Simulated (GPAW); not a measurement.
**Screening of a field by 1T-TaSe2 monolayer**

The cell holds 3 atoms: 2 Se and 1 Ta. Its edges and angles: a = 3.504 Å, b = 3.504 Å, c = 19.305 Å, α = 90.0°, β = 90.0°, γ = 120.0°. Vacuum lies along c.

```yaml
method: GPAW, PAW setups; slab in vacuum (and 2 further levels or steps)
program: GPAW 26.7.0
settings_of_one_run: mode pw, cutoff 400 eV, PBE, k mesh (9, 9), fermi-dirac smearing, smearing width 0.05 eV, nbands 160, dipole on, probe 5.8 Å, vac 8 Å
cost: 10 runs, 12 min in all on 1 thread of Arm Neoverse V2, shared host (the runs of this entry)
notes: The cell holds an odd number of electrons, so without spin polarisation it must come out metallic and without a moment, whatever its true state. The layer’s cell and atoms come from the relaxation; spin-orbit coupling and temperature are left out.
work_function_upper_and_lower_face: 4.738 and 4.728 eV
dipole_along_the_normal: -4.6e-4 e Å
induced_dipole_per_field: 0.322 e Å per V/Å
out_of_plane_polarisability_per_area_alpha_eps_0_a: 5.47 Å
```

The field induces 0.322 e Å per V/Å, a polarisable thickness α/(ε0 A) of 5.47 Å beside 3.30 Å between the outermost nuclei. A perfect conductor would give the distance between its two image planes; a dielectric of thickness t gives t(1 - 1/ε). The induced dipole is linear in the field over this range.

[Logs are printed without paths, hosts, clocks, repeated set-up lines and the standing remarks that a program may print on its own settings, such as how far it seeks lower states.]

[Hosts, paths, dates, database ids (printed as entryN), source tags and the programs' standing remarks are cut or masked in the printed files.]
